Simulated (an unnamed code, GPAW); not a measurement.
# Geometry or basis: what sets the conductance of ethene-1,2-dithiol between two Al chains

How well does ethene-1,2-dithiol between two Al chains conduct once its atoms have relaxed, and how much do cheaper levels lose?

Main program and level: GPAW 26.7.0 and the unnamed code; unnamed-code plane waves; relaxation of the junction with the lead ends held; PAW set soft_1, in the first sound run; inputs show where later runs differ.

Most raw output is cut from this account.

### Step 1. Starting point

The cell holds 20 atoms: 14 Al, 2 S, 2 H and 2 C. Its edges and angles: a = 9.336 Å, b = 9.000 Å, c = 37.842 Å, α = 90.0°, β = 90.0°, γ = 90.0°. Regions: left lead, 7 atoms (7 Al); channel, 6 atoms (2 S, 2 H and 2 C); right lead, 7 atoms (7 Al). Vacuum lies along a and b. The structure is stacked along c, and the current runs across the ab planes.

### Step 2. Relaxing the atoms

Transmission follows bond lengths closely, so the atoms between the held lead ends are relaxed first, from a slightly shaken start that lets symmetry break.

Input file input.yaml:

```yaml
crystal:
  lattice:
    - [9.3359150259, 0.0, 0.0]
    - [0.0, 9.0, 0.0]
    - [0.0, 0.0, 37.8420933088]
  atoms:
    - { symbol: Al, position: [0.5, 0.5, 0.0317107193] }
    - { symbol: Al, position: [0.5, 0.5, 0.095132158] }
    - { symbol: Al, position: [0.5, 0.5, 0.1585535967] }
    - { symbol: Al, position: [0.5, 0.5, 0.2219750354] }
    - { symbol: Al, position: [0.5, 0.5, 0.285396474] }
    - { symbol: Al, position: [0.4988442425, 0.5040122503, 0.349925305] }
    - { symbol: Al, position: [0.5010194049, 0.5013804473, 0.411851252] }
    - { symbol: S, position: [0.3451806524, 0.4969992249, 0.455897845] }
    - { symbol: H, position: [0.6460008559, 0.4998128443, 0.4796631343] }
    - { symbol: C, position: [0.426754421, 0.4963744456, 0.4969173314] }
    - { symbol: C, position: [0.5684849262, 0.501997558, 0.5021444246] }
    - { symbol: H, position: [0.3555174055, 0.4992029283, 0.5193070277] }
    - { symbol: S, position: [0.6558366781, 0.4959458079, 0.5433442488] }
    - { symbol: Al, position: [0.5068669493, 0.4914960325, 0.5866452561] }
    - { symbol: Al, position: [0.4976744455, 0.5003885055, 0.6498225882] }
    - { symbol: Al, position: [0.5, 0.5, 0.714603526] }
    - { symbol: Al, position: [0.5, 0.5, 0.7780249646] }
    - { symbol: Al, position: [0.5, 0.5, 0.8414464033] }
    - { symbol: Al, position: [0.5, 0.5, 0.904867842] }
    - { symbol: Al, position: [0.5, 0.5, 0.9682892807] }
kpoints:
  mp_grid: { grid: [1, 1, 2] }
hamiltonian:
  xc: pbe
  pseudopotentials: { kind: paw, paw: { folder: soft_1 } }
scf:
  occupations: { method: fermi_dirac, width: 0.1 }
relax:
  f_tol: 0.03
  max_steps: 80
  constraints: [{ sites: [0, 1, 2, 3, 4, 15, 16, 17, 18, 19] }]
```

Started as:

```console
> dft run input.yaml --threads 4 --pin off --max-ram 8192MiB --backend cpu --events-out ev --progress --plain --runs-dir out
```

It took 3.4 min on 4 threads of Arm Neoverse V1, shared host; peak memory 2.7 GiB; 13 min of CPU time.

Step by step (22 of 36):

```tsv
step	energy less that of the first step (eV)	largest force component (eV/Å)
1	0.0000	1.0522
3	-0.5845	0.5456
4	-0.8446	0.4725
6	-1.1004	0.1084
8	-1.1410	0.2102
9	-1.1477	0.3585
11	-1.2128	0.0631
13	-1.2284	0.1665
14	-1.2329	0.0446
16	-1.2377	0.2367
18	-1.2561	0.1819
19	-1.2656	0.4858
21	-1.3187	0.2717
23	-1.3652	0.4707
24	-1.3782	0.5276
26	-1.3922	0.0277
28	-1.3954	0.0734
29	-1.3968	0.1318
31	-1.4005	0.0477
33	-1.4016	0.0508
34	-1.4018	0.0399
36	-1.4019	0.0159
```

Relaxation step 27 was tried and not accepted.

The atoms that moved most (Å):

```tsv
atom	dx	dy	dz	length
H9	-1.807	-1.049	1.810	2.764
H12	1.802	1.065	-1.770	2.742
Al6	-0.747	-1.407	-0.433	1.651
Al15	0.785	1.370	0.446	1.641
S13	-0.914	1.112	0.193	1.453
S8	0.914	-1.042	-0.163	1.396
C10	0.724	0.153	-0.546	0.920
C11	-0.670	-0.131	0.582	0.897
```

The relaxed structure:

```cif
data_structure
_symmetry_space_group_name_H-M 'P 1'
_symmetry_Int_Tables_number 1
_cell_length_a 9.3359
_cell_length_b 9.0000
_cell_length_c 37.8421
_cell_angle_alpha 90.000
_cell_angle_beta 90.000
_cell_angle_gamma 90.000
_cell_volume 3179.62
loop_
_atom_site_label
_atom_site_type_symbol
_atom_site_fract_x
_atom_site_fract_y
_atom_site_fract_z
_atom_site_occupancy
Al1 Al 0.50000 0.50000 0.03171 1
Al2 Al 0.50000 0.50000 0.09513 1
Al3 Al 0.50000 0.50000 0.15855 1
Al4 Al 0.50000 0.50000 0.22198 1
Al5 Al 0.50000 0.50000 0.28540 1
Al6 Al 0.41888 0.34764 0.33848 1
Al7 Al 0.48354 0.47533 0.39765 1
S8 S 0.44313 0.38122 0.45158 1
H9 H 0.45249 0.38323 0.52749 1
C10 C 0.50432 0.51333 0.48249 1
C11 C 0.49674 0.48748 0.51754 1
H12 H 0.54856 0.61757 0.47253 1
S13 S 0.55794 0.61955 0.54845 1
Al14 Al 0.51734 0.52545 0.60238 1
Al15 Al 0.58171 0.65263 0.66162 1
Al16 Al 0.50000 0.50000 0.71460 1
Al17 Al 0.50000 0.50000 0.77802 1
Al18 Al 0.50000 0.50000 0.84145 1
Al19 Al 0.50000 0.50000 0.90487 1
Al20 Al 0.50000 0.50000 0.96829 1
```

Numbers from this step:

```yaml
free_energy: -9837.6893 eV
smearing_term_ts: 0.6150 eV
symmetry_operations: 1
```

The relaxation lowered the energy of the cell by 1.40 eV.

### Step 3. Plane waves, PBE

Plane waves give the reference curve, free of the bias of atom-centred orbitals.

This step: unnamed-code plane waves; Landauer transmission by layers, zero bias; PAW set soft_1 (unnamed code).

Input file input.yaml:

```yaml
crystal:
  lattice:
    - [9.3359150259, 0.0, 0.0]
    - [0.0, 9.0, 0.0]
    - [0.0, 0.0, 37.8420933088]
  atoms:
    - { symbol: Al, position: [0.5, 0.5, 0.0317107193] }
    - { symbol: Al, position: [0.5, 0.5, 0.095132158] }
    - { symbol: Al, position: [0.5, 0.5, 0.1585535967] }
    - { symbol: Al, position: [0.5, 0.5, 0.2219750354] }
    - { symbol: Al, position: [0.5, 0.5, 0.285396474] }
    - { symbol: Al, position: [0.4188758322, 0.3476351226, 0.3384839258] }
    - { symbol: Al, position: [0.4835388834, 0.4753330503, 0.3976477277] }
    - { symbol: S, position: [0.4431303436, 0.3812245684, 0.4515831952] }
    - { symbol: H, position: [0.4524916867, 0.3832277009, 0.52749407] }
    - { symbol: C, position: [0.5043150299, 0.5133294734, 0.4824910377] }
    - { symbol: C, position: [0.4967417934, 0.487480097, 0.5175366072] }
    - { symbol: H, position: [0.5485647477, 0.6175722154, 0.4725340783] }
    - { symbol: S, position: [0.5579445648, 0.6195482213, 0.5484506258] }
    - { symbol: Al, position: [0.5173416267, 0.5254473492, 0.6023781228] }
    - { symbol: Al, position: [0.5817137891, 0.6526335862, 0.6616211675] }
    - { symbol: Al, position: [0.5, 0.5, 0.714603526] }
    - { symbol: Al, position: [0.5, 0.5, 0.7780249646] }
    - { symbol: Al, position: [0.5, 0.5, 0.8414464033] }
    - { symbol: Al, position: [0.5, 0.5, 0.904867842] }
    - { symbol: Al, position: [0.5, 0.5, 0.9682892807] }
kpoints:
  mp_grid: { grid: [1, 1, 2] }
hamiltonian:
  xc: pbe
  pseudopotentials: { kind: paw, paw: { folder: soft_1 } }
scf:
  occupations: { method: fermi_dirac, width: 0.1 }
output:
  transmission:
    leads: [[0, 1]]
    e_range: [-2, 2]
    de: 0.025
    kmesh: [1, 1]
    reduced_basis: true
  write_potential: true
  write_density: true
  volumetric_format: npy
```

Wall time 51 s (4 threads); peak memory 2.7 GiB; 2.7 min of CPU time.

Numbers from this step:

```yaml
free_energy: -9837.6896 eV
lead_level: 0 eV from the Fermi level
transmission_at_the_fermi_level_one_spin: 0.03816
open_channels_of_the_lead_at_the_fermi_level_one_spin: 2
step_of_the_potential_along_the_lead: 2.4 meV
offset_of_the_lead: 0 Å
filling_of_the_lead_less_its_bulk_value_in_size: 12 meV
conductance: 0.03780 G₀
```

One spin. The transmission, zone mean by energy, zero at the Fermi level:

```tsv
energy (eV)	transmission, zone mean
-2.000	0.00769
-1.900	0.0109
-1.800	0.0164
-1.700	0.0247
-1.650	0.0277
-1.600	0.0256
-1.500	0.00600
-1.400	3.2e-5
-1.300	8.0e-5
-1.200	0
-1.100	0
-1.000	0
-0.900	0
-0.800	0
-0.700	0
-0.600	0
-0.500	0
-0.400	0
-0.300	0.00494
-0.200	0.0165
-0.100	0.0298
0.000	0.0382
0.100	0.0433
0.200	0.0481
0.300	0.0535
0.400	0.0586
0.500	0.0620
0.575	0.0627
0.600	0.0625
0.700	0.0602
0.800	0.0562
0.900	0.0520
1.000	0.0508
1.100	0.0490
1.200	0.0473
1.300	0.0460
1.400	0.0455
1.500	0.0468
1.600	0.0506
1.700	0.0575
1.800	0.0683
1.900	0.0847
2.000	0.109
```

One spin. Table of open channels, zone mean by energy, zero at the Fermi level:

```tsv
energy (eV)	open channels, zone mean
-2.000	1
-1.900	1
-1.800	1
-1.700	1
-1.600	1
-1.500	1
-1.400	1
-1.300	1
-1.200	0
-1.100	0
-1.000	0
-0.900	0
-0.800	0
-0.700	0
-0.600	0
-0.500	0
-0.400	0
-0.300	2
-0.200	2
-0.100	2
0.000	2
0.100	2
0.200	2
0.300	2
0.400	2
0.500	2
0.600	2
0.700	2
0.800	2
0.900	2
1.000	3
1.100	3
1.200	3
1.300	3
1.400	3
1.500	3
1.600	3
1.700	3
1.800	3
1.900	3
2.000	3
```

Crystal 0, spin -, k parallel (0, 0); distinct values, listed up to 1.5 1/Å. Table of Im kz of the slowest decaying states by energy, zero at the Fermi level:

```tsv
energy (eV)	decay 1 (Å⁻¹)	decay 2 (Å⁻¹)	decay 3 (Å⁻¹)	decay 4 (Å⁻¹)
-2.0000	0.672	0.672	1.15	1.26
-1.7500	0.617	0.618	1.12	1.24
-1.5000	0.557	0.558	1.09	1.21
-1.2500	0.490	0.491	1.06	1.18
-1.0000	0.0785	0.412	0.413	1.03
-0.7500	0.103	0.316	0.317	1.00
-0.5000	0.116	0.172	0.174	0.967
-0.2500	0.121	0.933	1.06	1.14
0.0000	0.119	0.897	1.03	1.11
0.2500	0.110	0.860	1.00	1.09
0.5000	0.0935	0.820	0.967	1.05
0.7500	0.0631	0.779	0.932	1.02
1.0000	0.736	0.896	0.990	1.06
1.2500	0.689	0.859	0.956	1.03
1.5000	0.640	0.820	0.921	1.00
1.7500	0.586	0.778	0.885	0.967
2.0000	0.526	0.735	0.847	0.932
```

Crystal 0, spin -, k parallel (0, 0). Re kz of states that move upwards against energy, zero at the Fermi level:

```tsv
energy (eV)	channel 1 (Å⁻¹)	channel 2 (Å⁻¹)	channel 3 (Å⁻¹)
-2.000	1.13	-	-
-1.900	1.15	-	-
-1.800	1.16	-	-
-1.700	1.18	-	-
-1.600	1.20	-	-
-1.500	1.22	-	-
-1.400	1.24	-	-
-1.300	1.27	-	-
-1.200	-	-	-
-1.100	-	-	-
-1.000	-	-	-
-0.900	-	-	-
-0.800	-	-	-
-0.700	-	-	-
-0.600	-	-	-
-0.500	-	-	-
-0.400	-	-	-
-0.300	0.161	0.164	-
-0.200	0.233	0.235	-
-0.100	0.287	0.288	-
0.000	0.332	0.334	-
0.100	0.372	0.373	-
0.200	0.408	0.409	-
0.300	0.442	0.442	-
0.400	0.472	0.473	-
0.500	0.501	0.502	-
0.600	0.529	0.529	-
0.700	0.555	0.555	-
0.800	0.579	0.580	-
0.900	0.603	0.604	-
1.000	-1.26	0.626	0.627
1.100	-1.24	0.648	0.649
1.200	-1.22	0.670	0.670
1.300	-1.20	0.690	0.691
1.400	-1.19	0.710	0.711
1.500	-1.17	0.730	0.730
1.600	-1.16	0.749	0.750
1.700	-1.15	0.768	0.768
1.800	-1.14	0.786	0.786
1.900	-1.12	0.804	0.804
2.000	-1.11	0.821	0.821
```

The electrostatic potential energy of an electron (with the applied field's), less the Fermi level, planar mean oscillates, so the rows of the table below give means over windows of 2.37 Å about each position, cut where the curve ends. Its first 14 maxima inside the range that stand out by 2 % of the span (Å: eV): 1.2: 3.23, 2.4: 3.84, 3.5: 3.22, 4.7: 3.83, 7.2: 3.83, 8.4: 3.20, 9.6: 3.77, 10.8: 3.12, 11.8: 3.38, 12.9: 3.13, 13.9: 3.55, 16.1: 3.57, 18.9: 3.82, 21.7: 3.57. Its first 14 minima: 0.9: 3.20, 1.5: 3.20, 3.3: 3.20, 3.8: 3.20, 5.8: 3.20, 8.1: 3.18, 8.7: 3.17, 10.5: 3.10, 11.1: 3.06, 12.4: 3.07, 13.2: 3.08, 15.4: 2.98, 17.1: 2.79, 20.7: 2.79.

Electrostatic potential energy of an electron (with the applied field's), less the Fermi level, planar mean against z; means over each step:

```tsv
z (Å)	electrostatic potential energy of an electron (with the applied field's), less the Fermi level, planar mean (eV)
1.19	3.44
3.56	3.43
5.93	3.43
8.29	3.41
10.67	3.29
13.04	3.24
15.41	3.20
17.77	3.07
20.14	3.06
22.52	3.21
24.89	3.24
27.25	3.30
29.62	3.41
32.00	3.43
34.37	3.43
36.74	3.40
```

The valence density, planar mean oscillates, so the rows of the table below give means over windows of 2.37 Å about each position, cut where the curve ends. Its maxima inside the range that stand out by 2 % of the span (Å: e/Å³): 2.4: 0.0170, 4.7: 0.0170, 7.1: 0.0170, 9.3: 0.0170, 11.8: 0.0205, 14.2: 0.0180, 17.9: 0.0635, 20.0: 0.0635, 23.7: 0.0180, 26.0: 0.0205, 28.5: 0.0170, 30.7: 0.0170, 33.1: 0.0170, 35.5: 0.0170. Its first 14 minima: 1.2: 0.0121, 3.5: 0.0121, 5.9: 0.0122, 8.4: 0.0123, 10.6: 0.0131, 12.9: 0.0145, 15.2: 0.0122, 18.9: 0.0366, 22.6: 0.0122, 25.0: 0.0145, 27.2: 0.0131, 29.4: 0.0123, 31.9: 0.0122, 34.3: 0.0121.

Table of valence density, planar mean by z; means over each step:

```tsv
z (Å)	valence density, planar mean (e/Å³)
1.19	0.0149
3.56	0.0149
5.93	0.0149
8.29	0.0149
10.67	0.0161
13.04	0.0170
15.41	0.0186
17.77	0.0501
20.14	0.0501
22.52	0.0179
24.89	0.0170
27.25	0.0160
29.62	0.0149
32.00	0.0149
34.37	0.0149
36.74	0.0146
```

T at the Fermi level is 0.0382 of 2 open channels a spin.

### Step 4. GPAW, dzp

Localised orbitals split the wire into layers that couple to their neighbours alone, which is what the Green's function method needs; double zeta with polarisation is the usual level for numbers.

This step: GPAW LCAO, PAW setups; Landauer transmission from Green's functions with principal layers (ASE), zero bias (GPAW 26.7.0).

Input file run.py:

```python
import json
import numpy as np
from ase import Atoms
from ase.transport.calculators import TransportCalculator
from gpaw import GPAW, FermiDirac
from gpaw.lcao.tools import get_lcao_hamiltonian
from scipy.linalg import eigh

# The junction with lead layers at both ends, along the third cell vector
device = Atoms(
    ['Al', 'Al', 'Al', 'Al', 'Al', 'Al', 'Al', 'S', 'H', 'C', 'C', 'H', 'S', 'Al', 'Al', 'Al', 'Al', 'Al', 'Al', 'Al'],
    positions=[
        [4.66796, 4.50000, 1.20000],
        [4.66796, 4.50000, 3.60000],
        [4.66796, 4.50000, 6.00000],
        [4.66796, 4.50000, 8.40000],
        [4.66796, 4.50000, 10.80000],
        [3.91059, 3.12872, 12.80894],
        [4.51428, 4.27800, 15.04782],
        [4.13703, 3.43102, 17.08885],
        [4.22442, 3.44905, 19.96148],
        [4.70824, 4.61997, 18.25847],
        [4.63754, 4.38732, 19.58467],
        [5.12135, 5.55815, 17.88168],
        [5.20892, 5.57593, 20.75452],
        [4.82986, 4.72903, 22.79525],
        [5.43083, 5.87370, 25.03713],
        [4.66796, 4.50000, 27.04209],
        [4.66796, 4.50000, 29.44209],
        [4.66796, 4.50000, 31.84209],
        [4.66796, 4.50000, 34.24209],
        [4.66796, 4.50000, 36.64209]],
    cell=[[9.33592, 0.0, 0.0], [0.0, 9.0, 0.0], [0.0, 0.0, 37.84209]],
    pbc=True)

# One principal layer of the lead: the first 4 atoms of the device
lead = Atoms(
    ['Al', 'Al', 'Al', 'Al'],
    positions=[
        [4.66796, 4.50000, 1.20000],
        [4.66796, 4.50000, 3.60000],
        [4.66796, 4.50000, 6.00000],
        [4.66796, 4.50000, 8.40000]],
    cell=[[9.33592, 0.0, 0.0], [0.0, 9.0, 0.0], [0.0, 0.0, 9.6]],
    pbc=True)

settings = dict(mode='lcao', basis='dzp', xc='PBE', h=0.2,
                occupations=FermiDirac(0.1), maxiter=250,
                mixer=dict(beta=0.1, nmaxold=8, weight=100.0),
                convergence=dict(density=0.0001))
energies = np.arange(-2, 2 + 1e-9, 0.025)
eta = 0.0001
n1, n2 = 1, 1
# k and -k transmit alike, so half of the mesh across the current serves
mesh = [(i, j) for i in range(n1) for j in range(n2) if (i, j) <= (-i % n1, -j % n2)]
weights = np.array([1 if (i, j) == (-i % n1, -j % n2) else 2 for i, j in mesh]) / (n1 * n2)

# [... helper functions left out ...]
fermi_lead = ground_state(lead, (1, 1, 12), 'lead.txt')
fermi_device = ground_state(device, (1, 1, 2), 'device.txt')
# [... loop over the mesh left out, but for ...]
        # Shift the lead onto the potential of the device's first layer
        shift = ((H[:, 0, 0] - H0[:, 0, 0]) / S0[0, 0]).real.mean()
# [...]
kT = 8.617333e-5 * 300
bias = [0.1, 0.2, 0.5, 1.0, 1.5, 2.0]
# [... integrals and printing left out ...]
```

Started as:

```console
> OMP_NUM_THREADS=1 OPENBLAS_NUM_THREADS=1 python run.py
```

This step gave:

```yaml
conductance: 0.04329 G₀
thermopower: -10.20 μV/K
largest_coupling_past_the_next_principal_layer: 1.11e-15 eV
largest_misfit_of_the_first_principal_layer: 0.05466 eV
shift_that_aligns_the_lead: 0.01804 eV
basis_functions_of_the_junction: 244
basis_functions_of_a_principal_layer: 52
transmission_at_the_fermi_level_one_spin: 0.04385
```

One spin. Table of transmission, zone mean by energy, zero at the Fermi level:

```tsv
energy (eV)	transmission, zone mean
-2.000	0.00897
-1.900	0.0130
-1.800	0.0203
-1.700	0.0326
-1.625	0.0391
-1.600	0.0374
-1.500	0.0105
-1.400	2.6e-4
-1.300	9.6e-6
-1.200	3.9e-12
-1.100	4.6e-12
-1.000	3.5e-12
-0.900	6.2e-12
-0.800	8.5e-11
-0.700	2.1e-11
-0.600	0
-0.500	0
-0.400	1.1e-10
-0.300	0.00587
-0.200	0.0189
-0.100	0.0352
0.000	0.0439
0.100	0.0476
0.200	0.0516
0.300	0.0570
0.400	0.0626
0.500	0.0663
0.550	0.0669
0.600	0.0667
0.700	0.0642
0.800	0.0603
0.900	0.0565
1.000	0.0548
1.100	0.0527
1.200	0.0508
1.300	0.0491
1.400	0.0480
1.500	0.0479
1.600	0.0495
1.700	0.0536
1.800	0.0606
1.900	0.0716
2.000	0.0880
```

Crossings of the lead's bands, unfolded to its shortest repeat. Table of open channels, zone mean by energy, zero at the Fermi level:

```tsv
energy (eV)	open channels, zone mean
-2.000	1
-1.800	1
-1.600	1
-1.400	1
-1.200	0
-1.000	0
-0.800	0
-0.600	0
-0.400	0
-0.200	2
0.000	2
0.200	2
0.400	2
0.600	2
0.800	2
1.000	3
1.200	3
1.400	3
1.600	3
1.800	3
2.000	3
```

Not self-consistent under bias; the bias window is split evenly. Current through one cell, from the zero-bias transmission against bias:

```tsv
bias (V)	current through one cell, from the zero-bias transmission (μA)
0.100	0.334
0.200	0.658
0.500	1.52
1.000	2.76
1.500	4.02
2.000	5.14
```

The transmission of the three most open eigenchannels by energy, zero at the Fermi level:

```tsv
energy (eV)	channel 1	channel 2	channel 3
-2.000	0.00897	0	0
-1.900	0.0130	0	0
-1.800	0.0203	0	0
-1.700	0.0326	0	0
-1.600	0.0374	0	0
-1.500	0.0105	0	0
-1.400	2.6e-4	0	0
-1.300	9.6e-6	0	0
-1.200	3.9e-12	0	0
-1.100	4.6e-12	0	0
-1.000	3.4e-12	0	0
-0.900	6.2e-12	0	0
-0.800	8.5e-11	0	0
-0.700	2.1e-11	0	0
-0.600	0	0	0
-0.500	0	0	0
-0.400	1.0e-10	1.1e-11	0
-0.300	0.00566	2.1e-4	0
-0.200	0.0184	5.5e-4	0
-0.100	0.0341	0.00111	0
0.000	0.0420	0.00184	0
0.100	0.0452	0.00244	0
0.200	0.0489	0.00268	0
0.300	0.0545	0.00257	0
0.400	0.0605	0.00215	0
0.500	0.0648	0.00149	0
0.600	0.0659	7.3e-4	0
0.700	0.0640	1.4e-4	1.2e-11
0.800	0.0603	3.4e-5	1.8e-10
0.900	0.0559	6.3e-4	1.3e-10
1.000	0.0517	0.00303	1.4e-4
1.100	0.0480	0.00444	2.4e-4
1.200	0.0450	0.00544	2.8e-4
1.300	0.0429	0.00603	2.5e-4
1.400	0.0415	0.00632	1.6e-4
1.500	0.0411	0.00673	6.4e-5
1.600	0.0418	0.00777	1.0e-5
1.700	0.0437	0.00988	2.3e-7
1.800	0.0471	0.0135	7.1e-6
1.900	0.0526	0.0191	1.4e-5
2.000	0.0605	0.0274	1.8e-5
```

At the Fermi level T is 0.0439 against 0.0382 in plane waves. Couplings past the next layer reach 1.1e-15 eV, small enough to drop; the matrix elements of the cell's first layer differ from the bulk lead's by up to 0.055 eV. That layer keeps its own values in the calculation, and only beyond it is the lead taken as perfect. The Fermi levels of lead and junction count from different zeros of potential, one for each periodic cell; with both set to zero, the small remaining shift is what aligns them. By hand: G = 0.04329 × 77.48 μS = 3.35 μS, a resistance of 298 kΩ; at 0.1 V a linear junction would pass 0.335 μA, and the integral over the bias window gives 0.334 μA. Mott's formula, S = -(π²/3)(k_B²T/e) d ln T/dE, has the prefactor 7.33 μV/K·eV at 300 K; T = 0.04243 at -0.025 eV and 0.04498 at 0.025 eV give a slope of 1.17 per eV and S = -8.55 μV/K, beside -10.2 μV/K from the thermal integral, which interpolates the same grid.

### Step 5. GPAW, szp: basis = "szp(dzp)"

The second zeta is dropped, the polarisation orbitals stay.

Edit run.py of step 4 so:

```diff
@@ -46,3 +46,3 @@
 
-settings = dict(mode='lcao', basis='dzp', xc='PBE', h=0.2,
+settings = dict(mode='lcao', basis='szp(dzp)', xc='PBE', h=0.2,
                 occupations=FermiDirac(0.1), maxiter=250,
```

Numbers from this step:

| Property | Result |
| --- | --- |
| conductance | 0.04060 G₀ |
| thermopower | -10.65 μV/K |
| largest coupling past the next principal layer | 1.29e-15 eV |
| largest misfit of the first principal layer | 0.06741 eV |
| shift that aligns the lead | 0.02409 eV |
| basis functions of the junction | 170 |
| basis functions of a principal layer | 36 |
| transmission at the Fermi level (one spin) | 0.04115 |

One spin. Table of transmission, zone mean by energy, zero at the Fermi level:

```tsv
energy (eV)	transmission, zone mean
-2.000	0.00779
-1.800	0.0185
-1.700	0.0231
-1.600	0.0115
-1.400	3.3e-8
-1.200	3.9e-12
-1.000	4.2e-12
-0.800	1.4e-8
-0.600	0
-0.400	2.6e-12
-0.200	0.0155
0.000	0.0412
0.200	0.0504
0.400	0.0667
0.600	0.0725
0.800	0.0680
1.000	0.0658
1.200	0.0655
1.400	0.0680
1.600	0.0780
1.800	0.108
2.000	0.179
```

The conductance, 0.0406 G₀, lies 6.2 % below that of the dzp run.

### Step 6. Minimal basis

The minimal basis is the cheapest rung: no second zeta and no polarisation.

Edit run.py of step 5 so:

```diff
@@ -46,3 +46,3 @@
 
-settings = dict(mode='lcao', basis='szp(dzp)', xc='PBE', h=0.2,
+settings = dict(mode='lcao', basis='sz(dzp)', xc='PBE', h=0.2,
                 occupations=FermiDirac(0.1), maxiter=250,
```

This step gave:

```
conductance                                    : 0.04871 G₀
thermopower                                    : -9.558 μV/K
largest coupling past the next principal layer : 1.40e-15 eV
largest misfit of the first principal layer    : 0.08443 eV
shift that aligns the lead                     : 0.03094 eV
basis functions of the junction                : 74
basis functions of a principal layer           : 16
transmission at the Fermi level (one spin)     : 0.04935
```

The conductance, 0.0487 G₀, lies 13 % above that of the dzp run.

(Part 1 of 2 ends here.)

[Logs are printed without paths, hosts, clocks, repeated set-up lines and the standing remarks that a program may print on its own settings, such as how far it seeks lower states.]

[Hosts, paths, dates, database ids (printed as entryN), source tags and the programs' standing remarks are cut or masked in the printed files.]
